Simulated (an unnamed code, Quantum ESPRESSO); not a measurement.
# The work function of Ni(110), 7 layers, level by level, part 5 of 7

Wanted: work functions and the surface dipole of Ni(110), 7 layers at several levels, with their cost.

Quantum ESPRESSO 7.5; plane-wave DFT, PBE, GBRV ultrasoft pseudopotentials; geometry and cross-check by the unnamed code with PAW datasets.

So far. Step 8 (Self-consistent run: open boundaries by the effective …): The upper level is 4.545 eV against 4.549 eV from the periodic run.

**9. Self-consistent run: Wu-Cohen, GBRV ultrasoft**

The geometry stays; functional or pseudopotentials change.

Level of this step: plane-wave DFT, Wu-Cohen, GBRV ultrasoft pseudopotentials made under PBE (Quantum ESPRESSO 7.5). input_dft overrides the functional of the files.

The input, gbrv-wc.in:

```
&control
  prefix = 'gbrv-wc'
  outdir = './out'
  pseudo_dir = './pseudo'
  calculation = 'scf'
  tprnfor = .true.
/
&system
  ibrav = 0
  nat = 7
  ntyp = 1
  ecutwfc = 40
  ecutrho = 200
  input_dft = 'wc'
  occupations = 'smearing'
  smearing = 'mv'
  degauss = 0.02
  nspin = 2
  starting_magnetization(1) = 0.12
/
&electrons
  conv_thr = 1e-07
  mixing_beta = 0.4
  electron_maxstep = 120
  mixing_mode = 'local-TF'
/
ATOMIC_SPECIES
  Ni  58.6934  ni_pbe_v1.4.uspp.F.UPF
CELL_PARAMETERS angstrom
  3.52000000000000 0.00000000000000 0.00000000000000
  0.00000000000000 2.48901586980000 0.00000000000000
  0.00000000000000 0.00000000000000 23.46704760930000
ATOMIC_POSITIONS crystal
  Ni  -0.000000000000 0.000000000000 0.344523312155
  Ni  0.500000000000 0.500000000000 0.392103474823
  Ni  0.000000000000 0.000000000000 0.446967852300
  Ni  0.500000000000 0.500000000000 0.500000000000
  Ni  0.000000000000 0.000000000000 0.553032147700
  Ni  0.500000000000 0.500000000000 0.607896530747
  Ni  0.000000000000 -0.000000000000 0.655476670589
K_POINTS automatic
  8 12 1 0 0 0
```

Launch:

```
$ OMP_NUM_THREADS=1 mpirun -n 8 pw.x -nk 4 -in gbrv-wc.in > gbrv-wc.out
```

What it wrote:

```text
[banner, memory and clock lines left out]
Program PWSCF v.7.5 starts
[citation notice left out]

[...]
Message from routine setup:
[...]
bravais-lattice index     =            0
     lattice parameter (alat)  =       6.6518  a.u.
     unit-cell volume          =    1387.4757 (a.u.)^3
     number of atoms/cell      =            7
     number of atomic types    =            1
     number of electrons       =       126.00
     number of Kohn-Sham states=           76
     kinetic-energy cutoff     =      40.0000  Ry
     charge density cutoff     =     200.0000  Ry
     scf convergence threshold =      1.0E-07
     mixing beta               =       0.4000
     number of iterations used =            8  local-TF  mixing
     Exchange-correlation= WC
                           (   1   4  11   4   0   0   0)

[...]
PseudoPot. # 1 for Ni read from file:
     ./pseudo/ni_pbe_v1.4.uspp.F.UPF
     Pseudo is Ultrasoft + core correction, Zval = 18.0
     Generated by new atomic code, or converted to UPF format
     Using radial grid of  865 points,  6 beta functions with:
                l(1) =   0
                l(2) =   0
                l(3) =   1
                l(4) =   1
                l(5) =   2
                l(6) =   2
     Q(r) pseudized with 10 coefficients,  rinner =    0.980   0.980   0.980
                                                       0.980   0.980

     atomic species   valence    mass     pseudopotential
     Ni               18.00    58.69340     Ni( 1.00)

     Starting magnetic structure
     atomic species   magnetization
     Ni              0.120

      8 Sym. Ops., with inversion, found

[...]
number of k points=    35  Marzari-Vanderbilt smearing, width (Ry)=  0.0200
[...]
Dense  grid:    66259 G-vectors     FFT dimensions: (  30,  24, 200)

     Smooth grid:    47591 G-vectors     FFT dimensions: (  27,  20, 180)

     Check: negative core charge=   -0.000015
     Generating pointlists ...
     new r_m :   0.2817 (alat units)  1.8740 (a.u.) for type    1

     Initial potential from superposition of free atoms

     starting charge     112.0000, renormalised to     126.0000

     negative rho (up, down):  1.966E-03 1.545E-03
     Starting wfcs are   91 randomized atomic wfcs

     Self-consistent Calculation

     iteration #  1     ecut=    40.00 Ry     beta= 0.40
     Davidson diagonalization with overlap
     ethr =  1.00E-02,  avg # of iterations = 10.6

     negative rho (up, down):  3.461E-01 3.518E-01

     total energy              =   -2327.57467519 Ry
     estimated scf accuracy    <    2031.94249584 Ry

     total magnetization       =     1.17 Bohr mag/cell
     absolute magnetization    =     1.24 Bohr mag/cell

     iteration #  2     ecut=    40.00 Ry     beta= 0.40
[...]
negative rho (up, down):  1.680E-01 1.707E-01

[...]
total energy              =   -2400.53057536 Ry
     estimated scf accuracy    <      23.46015294 Ry

     total magnetization       =     8.15 Bohr mag/cell
     absolute magnetization    =     8.65 Bohr mag/cell

     iteration #  3     ecut=    40.00 Ry     beta= 0.40
[...]
negative rho (up, down):  5.949E-02 6.059E-02

[...]
total energy              =   -2401.94953698 Ry
     estimated scf accuracy    <       3.20174380 Ry

     total magnetization       =     5.78 Bohr mag/cell
     absolute magnetization    =     6.61 Bohr mag/cell

     iteration #  4     ecut=    40.00 Ry     beta= 0.40
[...]
negative rho (up, down):  2.258E-02 2.310E-02

[...]
total energy              =   -2402.21573321 Ry
     estimated scf accuracy    <      15.89088510 Ry

     total magnetization       =     5.63 Bohr mag/cell
     absolute magnetization    =     6.53 Bohr mag/cell

     iteration #  5     ecut=    40.00 Ry     beta= 0.40
[...]
negative rho (up, down):  1.270E-02 1.302E-02

[...]
total energy              =   -2402.29071444 Ry
     estimated scf accuracy    <       3.66506636 Ry

     total magnetization       =     5.03 Bohr mag/cell
     absolute magnetization    =     5.87 Bohr mag/cell

     iteration #  6     ecut=    40.00 Ry     beta= 0.40
[...]
negative rho (up, down):  2.481E-03 2.473E-03

[...]
total energy              =   -2402.05963144 Ry
     estimated scf accuracy    <       2.61618599 Ry

     total magnetization       =     5.01 Bohr mag/cell
     absolute magnetization    =     5.83 Bohr mag/cell

[...]
iteration # 21     ecut=    40.00 Ry     beta= 0.40
[...]
negative rho (up, down):  5.032E-04 5.926E-04

[...]
total energy              =   -2401.64224101 Ry
     estimated scf accuracy    <       0.00011891 Ry

     total magnetization       =     5.06 Bohr mag/cell
     absolute magnetization    =     5.72 Bohr mag/cell

     iteration # 22     ecut=    40.00 Ry     beta= 0.40
[...]
negative rho (up, down):  4.440E-04 5.411E-04

[...]
total energy              =   -2401.64225113 Ry
     estimated scf accuracy    <       0.00002678 Ry

     total magnetization       =     5.06 Bohr mag/cell
     absolute magnetization    =     5.73 Bohr mag/cell

     iteration # 23     ecut=    40.00 Ry     beta= 0.40
[...]
negative rho (up, down):  4.512E-04 5.610E-04

[...]
total energy              =   -2401.64225545 Ry
     estimated scf accuracy    <       0.00000218 Ry

     total magnetization       =     5.06 Bohr mag/cell
     absolute magnetization    =     5.73 Bohr mag/cell

     iteration # 24     ecut=    40.00 Ry     beta= 0.40
[...]
negative rho (up, down):  4.092E-04 5.235E-04

     Magnetic moment per site  (integrated on atomic sphere of radius R)
     atom   1 (R=0.282)  charge= 16.4360  magn=  0.8238
     atom   2 (R=0.282)  charge= 16.4888  magn=  0.7551
     atom   3 (R=0.282)  charge= 16.5034  magn=  0.7302
     atom   4 (R=0.282)  charge= 16.4955  magn=  0.7132
     atom   5 (R=0.282)  charge= 16.5034  magn=  0.7302
     atom   6 (R=0.282)  charge= 16.4888  magn=  0.7551
     atom   7 (R=0.282)  charge= 16.4360  magn=  0.8238

[...]
End of self-consistent calculation

 ------ SPIN UP ------------

          k = 0.0000 0.0000 0.0000 (  5957 PWs)   bands (ev):

  -100.0679-100.0666-100.0378-100.0296 -99.9755 -99.7567 -99.7567 -60.5449
   -60.5407 -60.5232 -60.4721 -60.4384 -60.4318 -60.4308 -60.3790 -60.3766
   -60.3687 -60.3514 -60.3270 -60.3114 -60.3039 -60.3022 -60.2087 -60.2087
   -60.1434 -60.1434 -60.0409 -60.0402  -5.0642  -3.8884  -2.1600  -0.8682
    -0.5991  -0.4418  -0.4291   0.0096   0.1594   0.5552   0.6212   0.7530
     0.9524   0.9809   1.1055   1.2490   1.2675   1.4212   1.4260   1.4366
     1.4760   1.7909   1.9266   2.0081   2.0693   2.1680   2.2076   2.2757
     2.2858   2.3258   2.4412   2.6451   2.7223   2.7763   2.8589   2.9572
     3.0191   3.1348   3.3280   4.8283   6.8220   6.9947   7.8047   8.6309
     8.7042   8.8002  10.6963  10.7075

          k = 0.0000 0.1179 0.0000 (  5939 PWs)   bands (ev):

  -100.0668-100.0656-100.0370-100.0290 -99.9750 -99.7560 -99.7559 -60.5421
   -60.5383 -60.5239 -60.4728 -60.4386 -60.4362 -60.4361 -60.3820 -60.3765
   -60.3752 -60.3523 -60.3323 -60.3186 -60.3040 -60.3032 -60.2158 -60.2158
   -60.1435 -60.1435 -60.0401 -60.0394  -4.8849  -3.7189  -2.0164  -0.7779
    -0.5193  -0.3799  -0.3261   0.1302   0.2240   0.5029   0.5100   0.6426
     0.8676   0.8884   0.9846   1.2334   1.3066   1.3492   1.4164   1.5282
     1.5371   1.8152   1.9712   1.9783   2.0148   2.1629   2.1800   2.3066
     2.3259   2.4068   2.4682   2.5981   2.7364   2.7842   2.8370   2.8924
     2.9952   3.1043   3.4125   4.9715   7.1502   7.2479   7.9719   8.8018
     8.9645   8.9951  10.8665  10.8788

[...]
the Fermi energy is     3.6879 ev

!    total energy              =   -2401.64225650 Ry
     estimated scf accuracy    <       0.00000009 Ry
     smearing contrib. (-TS)   =      -0.00200371 Ry
     internal energy E=F+TS    =   -2401.64025279 Ry

     The total energy is F=E-TS. E is the sum of the following terms:
     one-electron contribution =  -20311.41913106 Ry
     hartree contribution      =   10171.41890669 Ry
     xc contribution           =    -247.38612959 Ry
     ewald contribution        =    7985.74610117 Ry

     total magnetization       =     5.06 Bohr mag/cell
     absolute magnetization    =     5.73 Bohr mag/cell

     convergence has been achieved in  24 iterations

     negative rho (up, down):  4.092E-04 5.235E-04

     Forces acting on atoms (cartesian axes, Ry/au):

     atom    1 type  1   force =     0.00000000    0.00000000    0.01811130
     atom    2 type  1   force =     0.00000000    0.00000000    0.00246734
     atom    3 type  1   force =     0.00000000    0.00000000    0.00439534
     atom    4 type  1   force =     0.00000000    0.00000000    0.00000000
     atom    5 type  1   force =     0.00000000    0.00000000   -0.00439534
     atom    6 type  1   force =     0.00000000    0.00000000   -0.00246734
     atom    7 type  1   force =     0.00000000    0.00000000   -0.01811130

     Total force =     0.026587     Total SCF correction =     0.003618
     SCF correction compared to forces is large: reduce conv_thr to get better values

[...]
```

This step gave:

- free energy: -32676.0075 eV
- Fermi energy: 3.688 eV
- magnetization: 5.06 μB
- absolute magnetization: 5.73 μB
- site moments: 0.8238, 0.7551, 0.7302, 0.7132, 0.7302, 0.7551, 0.8238 μB

**10. Potential by pp.x**

The input, gbrv-wc.pot.in:

```
&inputpp
  prefix = 'gbrv-wc'
  outdir = './out'
  filplot = 'gbrv-wc.pot.dat'
  plot_num = 11
/
```

Launch:

```
$ OMP_NUM_THREADS=1 mpirun -n 8 pp.x -in gbrv-wc.pot.in > gbrv-wc.pot.out
```

Numbers from this step:

- work function of the upper face: 4.645 eV
- slope of the potential above: 2.56e-4 eV/Å
- upper vacuum line continued to the top atoms, over the Fermi level: 4.643 eV
- work function of the lower face: 4.645 eV
- slope of the potential below: -2.21e-4 eV/Å
- lower vacuum line continued to the bottom atoms, over the Fermi level: 4.644 eV

The upper face goes from 4.549 eV (PBE, GBRV) to 4.645 eV, a change of +0.096 eV.

**11. SCF with pw.x: PBE, SPMS norm-conserving**

Level of this step: plane-wave DFT, PBE, SPMS norm-conserving pseudopotentials (Quantum ESPRESSO 7.5).

spms-pbe.in is the input of step 9 with these lines changed:

```diff
@@ -1,3 +1,3 @@
 &control
-  prefix = 'gbrv-wc'
+  prefix = 'spms-pbe'
   outdir = './out'
@@ -11,5 +11,4 @@
   ntyp = 1
-  ecutwfc = 40
-  ecutrho = 200
-  input_dft = 'wc'
+  ecutwfc = 60
+  ecutrho = 240
   occupations = 'smearing'
@@ -27,3 +26,3 @@
 ATOMIC_SPECIES
-  Ni  58.6934  ni_pbe_v1.4.uspp.F.UPF
+  Ni  58.6934  28_Ni_18_1.7_2.2_pbe_n_v1.0.upf
 CELL_PARAMETERS angstrom
```

Launch:

```
$ OMP_NUM_THREADS=1 mpirun -n 8 pw.x -nk 4 -in spms-pbe.in > spms-pbe.out
```

What it wrote:

```text
[banner, memory and clock lines left out]
Program PWSCF v.7.5 starts
[citation notice left out]

[...]
Message from routine setup:
[...]
bravais-lattice index     =            0
     lattice parameter (alat)  =       6.6518  a.u.
     unit-cell volume          =    1387.4757 (a.u.)^3
     number of atoms/cell      =            7
     number of atomic types    =            1
     number of electrons       =       126.00
     number of Kohn-Sham states=           76
     kinetic-energy cutoff     =      60.0000  Ry
     charge density cutoff     =     240.0000  Ry
     scf convergence threshold =      1.0E-07
     mixing beta               =       0.4000
     number of iterations used =            8  local-TF  mixing
     Exchange-correlation= PBE
                           (   1   4   3   4   0   0   0)

[...]
PseudoPot. # 1 for Ni read from file:
     ./pseudo/28_Ni_18_1.7_2.2_pbe_n_v1.0.upf
     Pseudo is Norm-conserving + core correction, Zval = 18.0
     Generated using ONCVPSP code by D. R. Hamann
     Using radial grid of 1370 points,  6 beta functions with:
                l(1) =   0
                l(2) =   0
                l(3) =   1
                l(4) =   1
                l(5) =   2
                l(6) =   2

     atomic species   valence    mass     pseudopotential
     Ni               18.00    58.69340     Ni( 1.00)

     Starting magnetic structure
     atomic species   magnetization
     Ni              0.120

      8 Sym. Ops., with inversion, found

[...]
number of k points=    35  Marzari-Vanderbilt smearing, width (Ry)=  0.0200
[...]
Dense  grid:    87157 G-vectors     FFT dimensions: (  36,  24, 225)

     Generating pointlists ...
     new r_m :   0.2817 (alat units)  1.8740 (a.u.) for type    1

     Initial potential from superposition of free atoms

     starting charge     125.9984, renormalised to     126.0000

     negative rho (up, down):  7.923E-06 6.225E-06
     Starting wfcs are   70 randomized atomic wfcs +    6 random wfcs

     Self-consistent Calculation

     iteration #  1     ecut=    60.00 Ry     beta= 0.40
     Davidson diagonalization with overlap
     ethr =  1.00E-02,  avg # of iterations =  4.5

     total energy              =   -2187.57602878 Ry
     estimated scf accuracy    <       2.82879448 Ry

     total magnetization       =     6.03 Bohr mag/cell
     absolute magnetization    =     6.49 Bohr mag/cell

     iteration #  2     ecut=    60.00 Ry     beta= 0.40
[...]
total energy              =   -2187.60950526 Ry
     estimated scf accuracy    <       1.41298986 Ry

     total magnetization       =     5.49 Bohr mag/cell
     absolute magnetization    =     6.08 Bohr mag/cell

     iteration #  3     ecut=    60.00 Ry     beta= 0.40
[...]
total energy              =   -2187.65132438 Ry
     estimated scf accuracy    <       1.43322509 Ry

     total magnetization       =     5.40 Bohr mag/cell
     absolute magnetization    =     6.05 Bohr mag/cell

     iteration #  4     ecut=    60.00 Ry     beta= 0.40
[...]
total energy              =   -2187.65864222 Ry
     estimated scf accuracy    <       0.32125290 Ry

     total magnetization       =     4.82 Bohr mag/cell
     absolute magnetization    =     5.53 Bohr mag/cell

     iteration #  5     ecut=    60.00 Ry     beta= 0.40
[...]
total energy              =   -2187.65910999 Ry
     estimated scf accuracy    <       0.07137444 Ry

     total magnetization       =     4.66 Bohr mag/cell
     absolute magnetization    =     5.38 Bohr mag/cell

     iteration #  6     ecut=    60.00 Ry     beta= 0.40
[...]
total energy              =   -2187.65518571 Ry
     estimated scf accuracy    <       0.02938000 Ry

     total magnetization       =     4.66 Bohr mag/cell
     absolute magnetization    =     5.32 Bohr mag/cell

[...]
iteration # 15     ecut=    60.00 Ry     beta= 0.40
[...]
negative rho (up, down):  2.545E-04 2.613E-04

[...]
total energy              =   -2187.65147146 Ry
     estimated scf accuracy    <       0.00000655 Ry

     total magnetization       =     4.84 Bohr mag/cell
     absolute magnetization    =     5.47 Bohr mag/cell

     iteration # 16     ecut=    60.00 Ry     beta= 0.40
[...]
negative rho (up, down):  7.700E-05 7.975E-05

[...]
total energy              =   -2187.65147103 Ry
     estimated scf accuracy    <       0.00000076 Ry

     total magnetization       =     4.84 Bohr mag/cell
     absolute magnetization    =     5.47 Bohr mag/cell

     iteration # 17     ecut=    60.00 Ry     beta= 0.40
[...]
negative rho (up, down):  1.625E-06 2.037E-06

[...]
total energy              =   -2187.65147191 Ry
     estimated scf accuracy    <       0.00000012 Ry

     total magnetization       =     4.84 Bohr mag/cell
     absolute magnetization    =     5.47 Bohr mag/cell

     iteration # 18     ecut=    60.00 Ry     beta= 0.40
[...]
Magnetic moment per site  (integrated on atomic sphere of radius R)
     atom   1 (R=0.282)  charge= 16.4642  magn=  0.7836
     atom   2 (R=0.282)  charge= 16.5065  magn=  0.7237
     atom   3 (R=0.282)  charge= 16.5209  magn=  0.6969
     atom   4 (R=0.282)  charge= 16.5151  magn=  0.6926
     atom   5 (R=0.282)  charge= 16.5209  magn=  0.6969
     atom   6 (R=0.282)  charge= 16.5065  magn=  0.7237
     atom   7 (R=0.282)  charge= 16.4642  magn=  0.7836

[...]
End of self-consistent calculation

 ------ SPIN UP ------------

          k = 0.0000 0.0000 0.0000 ( 10875 PWs)   bands (ev):

   -98.9346 -98.9320 -98.9118 -98.9042 -98.8617 -98.5941 -98.5941 -59.5049
   -59.4995 -59.4906 -59.4399 -59.4095 -59.3918 -59.3905 -59.3498 -59.3451
   -59.3399 -59.3123 -59.2965 -59.2819 -59.2774 -59.2761 -59.1469 -59.1469
   -59.0968 -59.0968 -59.0035 -59.0029  -3.8923  -2.7221  -1.0164   0.2197
     0.4973   0.5978   0.6488   1.0746   1.2167   1.6208   1.6693   1.7826
     2.0171   2.0233   2.1496   2.2774   2.2956   2.4500   2.4816   2.4859
     2.5250   2.8124   3.0056   3.0746   3.1160   3.2432   3.2739   3.3426
     3.3447   3.3467   3.5153   3.6863   3.7872   3.7975   3.8803   4.0283
     4.0294   4.1391   4.3606   5.8705   7.9413   7.9432   8.8088   9.6397
     9.7833   9.8197  11.6977  11.7267

          k = 0.0000 0.1179 0.0000 ( 10871 PWs)   bands (ev):

   -98.9335 -98.9310 -98.9111 -98.9037 -98.8612 -98.5934 -98.5934 -59.5021
   -59.4971 -59.4911 -59.4404 -59.4074 -59.3987 -59.3963 -59.3528 -59.3461
   -59.3452 -59.3138 -59.3010 -59.2886 -59.2780 -59.2771 -59.1541 -59.1540
   -59.0970 -59.0970 -59.0027 -59.0021  -3.7146  -2.5541  -0.8744   0.3090
     0.5753   0.6596   0.7513   1.1958   1.2810   1.5575   1.5680   1.6742
     1.9115   1.9524   2.0256   2.2638   2.3362   2.3843   2.4752   2.5634
     2.5842   2.8443   3.0434   3.0518   3.0519   3.2306   3.2443   3.3753
     3.3931   3.4260   3.5403   3.6592   3.7598   3.8424   3.8511   3.9626
     4.0038   4.1128   4.4472   6.0135   8.0975   8.3624   8.9754   9.8110
     9.9479  10.1105  11.8683  11.8974

[...]
the Fermi energy is     4.6442 ev

!    total energy              =   -2187.65147193 Ry
     estimated scf accuracy    <       0.00000005 Ry
     smearing contrib. (-TS)   =      -0.00056840 Ry
     internal energy E=F+TS    =   -2187.65090353 Ry

     The total energy is F=E-TS. E is the sum of the following terms:
     one-electron contribution =  -19836.61551402 Ry
     hartree contribution      =    9925.78761321 Ry
     xc contribution           =    -262.56910389 Ry
     ewald contribution        =    7985.74610116 Ry

     total magnetization       =     4.84 Bohr mag/cell
     absolute magnetization    =     5.47 Bohr mag/cell

     convergence has been achieved in  18 iterations

     Forces acting on atoms (cartesian axes, Ry/au):

     atom    1 type  1   force =     0.00000000    0.00000000    0.00008971
     atom    2 type  1   force =     0.00000000    0.00000000    0.00131095
     atom    3 type  1   force =     0.00000000    0.00000000    0.00389466
     atom    4 type  1   force =     0.00000000    0.00000000    0.00000000
     atom    5 type  1   force =     0.00000000    0.00000000   -0.00389466
     atom    6 type  1   force =     0.00000000    0.00000000   -0.00131095
     atom    7 type  1   force =     0.00000000    0.00000000   -0.00008971

     Total force =     0.005813     Total SCF correction =     0.000897
     SCF correction compared to forces is large: reduce conv_thr to get better values

[...]
```

This step gave:

- free energy: -29764.5146 eV
- Fermi energy: 4.644 eV
- magnetization: 4.84 μB
- absolute magnetization: 5.47 μB
- site moments: 0.7836, 0.7237, 0.6969, 0.6926, 0.6969, 0.7237, 0.7836 μB

**12. Electrostatic potential**

The input, spms-pbe.pot.in:

```
&inputpp
  prefix = 'spms-pbe'
  outdir = './out'
  filplot = 'spms-pbe.pot.dat'
  plot_num = 11
/
```

Launch:

```
$ OMP_NUM_THREADS=1 mpirun -n 8 pp.x -in spms-pbe.pot.in > spms-pbe.pot.out
```

This step gave:

* work function of the upper face: 4.538 eV
* slope of the potential above: 1.88e-4 eV/Å
* upper vacuum line continued to the top atoms, over the Fermi level: 4.537 eV
* work function of the lower face: 4.538 eV
* slope of the potential below: -1.47e-4 eV/Å
* lower vacuum line continued to the bottom atoms, over the Fermi level: 4.538 eV

The upper face goes from 4.549 eV (PBE, GBRV) to 4.538 eV, a change of -0.011 eV, a small one, from the pseudopotentials and their cutoffs.

(Continued in part 6 of 7.)

[Logs are printed without paths, hosts, clocks, repeated set-up lines and the standing remarks that a program may print on its own settings, such as how far it seeks lower states.]

[Hosts, paths, dates, database ids (printed as entryN), source tags and the programs' standing remarks are cut or masked in the printed files.]

[Maps of the electrostatic potential energy from the unnamed code leave out the sawtooth potential of an applied field or a dipole correction, so their vacuum need not be flat; planar profiles and work functions include it.]
